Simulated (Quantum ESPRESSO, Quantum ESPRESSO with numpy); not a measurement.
# Strain and the band edges of CdSiN2 (invented, alpha-NaFeO2 type), part 2 of 2

Wanted: volume and shear deformation potentials of CdSiN2 (invented, alpha-NaFeO2 type), with elastic constants from the same runs. The cell was relaxed beforehand at this level; its volume lies 5.6 % over that of the starting entry.

Quantum ESPRESSO 7.5; DFT PBE, scalar-relativistic, plane waves, GBRV ultrasoft pseudopotentials.

So far. Step 2 (Ground state): At this level the gap is 0.97 eV on the k-mesh of the self-consistent run, which can miss the band edges. Step 3 (Curvature at the band edges): The refined gap is 0.933 eV, 38 meV under the value on the ground-state mesh, which misses an extremum.

## 14. Ground state of the strained cell: along z, -1 %

The cell differs from the one that the last finished run ended in (a 5.856 → 5.750 Å, b 5.856 → 5.750 Å, c 5.856 → 5.750 Å, α 28.9 → 29.5°, β 28.9 → 29.5°, γ 28.9 → 29.5°).

Contents of relax.in:

```
&CONTROL
  calculation   = 'relax'
  prefix        = 'x'
  outdir        = './tmp'
  pseudo_dir    = './pseudo'
  tprnfor       = .true.
  tstress       = .true.
  forc_conv_thr = 1.5d-04
  etot_conv_thr = 1.0d-06
  nstep         = 40
/
&SYSTEM
  ibrav       = 0
  nat         = 4
  ntyp        = 3
  ecutwfc     = 45.0
  ecutrho     = 270.0
  occupations = 'fixed'
  nbnd        = 15
/
&ELECTRONS
  conv_thr         = 1.0d-10
  mixing_beta      = 0.7
  electron_maxstep = 100
/
&IONS
/
ATOMIC_SPECIES
 Cd    112.4140  Cd.upf
 Si     28.0850  Si.upf
 N      14.0070  N.upf
CELL_PARAMETERS angstrom
     1.461696236    0.843910716    5.496645078
    -1.461696236    0.843910716    5.496645078
     0.000000000   -1.687821430    5.496645079
ATOMIC_POSITIONS crystal
 Cd     0.000000000   0.000000000   0.000000000
 Si     0.500000000   0.500000000   0.500000000
 N      0.225328850   0.225328850   0.225328850
 N      0.774671150   0.774671150   0.774671150
K_POINTS automatic
 9 9 9 0 0 0
```

On the command line:

```console
> OMP_NUM_THREADS=1 mpirun -n 4 pw.x -nk 4 -in relax.in > relax.out
```

Run time: 73 s. Hardware: 4 MPI ranks of Arm Neoverse V2, shared host; peak memory 0.18 GiB.

## 15. Strained cell: along z, -1 %

Contents of bands.in:

```
&CONTROL
  verbosity = 'high'
  calculation   = 'bands'
  prefix        = 'x'
  outdir        = './tmp'
  pseudo_dir    = './pseudo'
/
&SYSTEM
  nbnd = 20
  ibrav       = 0
  nat         = 4
  ntyp        = 3
  ecutwfc     = 45.0
  ecutrho     = 270.0
  occupations = 'fixed'
/
&ELECTRONS
  diago_full_acc = .true.
  diago_thr_init = 1.0d-9
  conv_thr         = 1.0d-10
  mixing_beta      = 0.7
  electron_maxstep = 100
/
ATOMIC_SPECIES
 Cd    112.4140  Cd.upf
 Si     28.0850  Si.upf
 N      14.0070  N.upf
CELL_PARAMETERS angstrom
     1.461696236    0.843910716    5.496645078
    -1.461696236    0.843910716    5.496645078
     0.000000000   -1.687821430    5.496645079
ATOMIC_POSITIONS crystal
 Cd     0.000000000   0.000000000   0.000000000
 Si     0.500000000   0.500000000   0.500000000
 N      0.225702896   0.225702896   0.225702896
 N      0.774297104   0.774297104   0.774297104
K_POINTS crystal
 7
   0.000000000  0.000000000  0.000000000 1
   0.001500431 -0.198954143  0.200845357 1
   0.001500431  0.200845357 -0.198954143 1
  -0.198954143  0.001500431  0.200845357 1
   0.200845357  0.001500431 -0.198954143 1
  -0.198954143  0.200845357  0.001500431 1
   0.200845357 -0.198954143  0.001500431 1
```

On the command line:

```console
> OMP_NUM_THREADS=1 mpirun -n 4 pw.x -nk 4 -in bands.in > bands.out
```

Elapsed: 3.3 s, on 4 MPI ranks; peak memory 0.18 GiB; 13 s of CPU time.

From the highest filled level of the list; bands 1 to 13 are filled. Levels at the listed points:

```
    k1      k2      k3  band 11 (eV)  band 12 (eV)  band 13 (eV)  band 14 (eV)  band 15 (eV)  band 16 (eV)
     0       0       0        -1.352       -0.8073       -0.8073         1.072         5.345         6.695
0.0015  -0.199  0.2008        -3.065        -2.372             0         2.976         6.675         8.083
0.0015  0.2008  -0.199        -3.065        -2.372             0         2.976         6.675         8.083
-0.199  0.0015  0.2008        -3.065        -2.372             0         2.976         6.675         8.083
0.2008  0.0015  -0.199        -3.065        -2.372             0         2.976         6.675         8.083
-0.199  0.2008  0.0015        -3.065        -2.372             0         2.976         6.675         8.083
0.2008  -0.199  0.0015        -3.065        -2.372             0         2.976         6.675         8.083
```

## 16. Deformation potentials

Levels of different cells share no zero. Differences between bands need none; single edges are taken against the potential at the nuclei.

This step: DFT PBE, scalar-relativistic, plane waves, GBRV ultrasoft pseudopotentials (Quantum ESPRESSO with numpy post-processing).

Numbers from this step:

```yaml
modulus_for_uniform_scaling_voigt: 197.9 GPa
conduction_volume_potential: -6.687 eV, from the electrostatic potential at the nuclei
valence_volume_potential: 1.19 eV, from the electrostatic potential at the nuclei
longitudinal_constants: 410, 410, 372.8 GPa, along x, y and z of the run's Cartesian frame, ions relaxed
effective_acoustic_potentials: 10.97, 2.28 eV, electrons and holes, as the scattering model takes them: the volume part, with a shear part where a uniaxial potential or b and d were obtained; below cubic symmetry the r.m.s. over the strain directions that were run, each counted once
bulk_modulus: 196.6 GPa
volume_deformation_potential_of_the_gap: -7.877 eV, dE_gap/dlnV
pressure_coefficient_of_the_gap: 42.4 meV/GPa
```

Central differences at +-0.01; hydro per unit volume strain; mean over a degenerate set; potential at the nuclei: smooth potential under a Gaussian of 0.2 Å, mean over atoms; neither reference gives absolute potentials. Deformation, by row:

```csv
strain,band,point,kx (Å⁻¹),ky (Å⁻¹),kz (Å⁻¹),"dE/d(strain), from the electrostatic potential at the nuclei (eV)",the same from the deepest semicore band (eV),lowest branch less the mean (eV),highest branch less the mean (eV)
hydro,conduction,Γ,0,0,0,-6.687,-,-,-
hydro,valence,Γ-S_0 0.59,0.431,-0.743,0.001,1.19,-,-,-
xx,conduction,Γ,0,0,0,-2.42,-,-,-
xx,valence,Γ-S_0 0.59,0.431,-0.743,0.001,1.259,-,-,-
xx,valence,Γ-S_0 0.59,-0.428,0.745,0.001,1.237,-,-,-
xx,valence,Γ-S_0 0.59,-0.859,-0.001,0.001,4.821,-,-,-
zz,conduction,Γ,0,0,0,-15.32,-,-,-
zz,valence,Γ-S_0 0.59,0.431,-0.743,0.001,-1.277,-,-,-
```

One per cent more volume, by uniform scaling, moves the gap of 0.93 eV by -79 meV.

## 17. Summary of results

```yaml
modulus_for_uniform_scaling_voigt: 197.9 GPa
conduction_volume_potential: -6.687 eV, from the electrostatic potential at the nuclei
valence_volume_potential: 1.19 eV, from the electrostatic potential at the nuclei
longitudinal_constants: 410, 410, 372.8 GPa, along x, y and z of the run's Cartesian frame, ions relaxed
effective_acoustic_potentials: 10.97, 2.28 eV, electrons and holes, as the scattering model takes them: the volume part, with a shear part where a uniaxial potential or b and d were obtained; below cubic symmetry the r.m.s. over the strain directions that were run, each counted once
bulk_modulus: 196.6 GPa
volume_deformation_potential_of_the_gap: -7.877 eV, dE_gap/dlnV
pressure_coefficient_of_the_gap: 42.4 meV/GPa
```

What this shows: The gap changes by -7.88 eV per unit of uniform volume strain, and by 42 meV per GPa of hydrostatic pressure. Uniform shrinking of the cell opens the gap. Differences between bands need no reference. Shifts of a single edge depend on the reference, and the one used here is not absolute. Spin–orbit coupling is left out, which can shift and split bands of the heavier elements. The structure was built on a prototype and is not known to exist; its stability against other structures was not tested. Below cubic symmetry pressure strains the axes unequally, so the pressure coefficient is built from the potentials along the axes and differs from −a/B.

[Launcher and loader lines and one remark on files are left out of these logs.]

[Logs are printed without paths, hosts, clocks, repeated set-up lines and the standing remarks that a program may print on its own settings, such as how far it seeks lower states.]

[Hosts, paths, dates, database ids (printed as entryN), source tags and the programs' standing remarks are cut or masked in the printed files.]
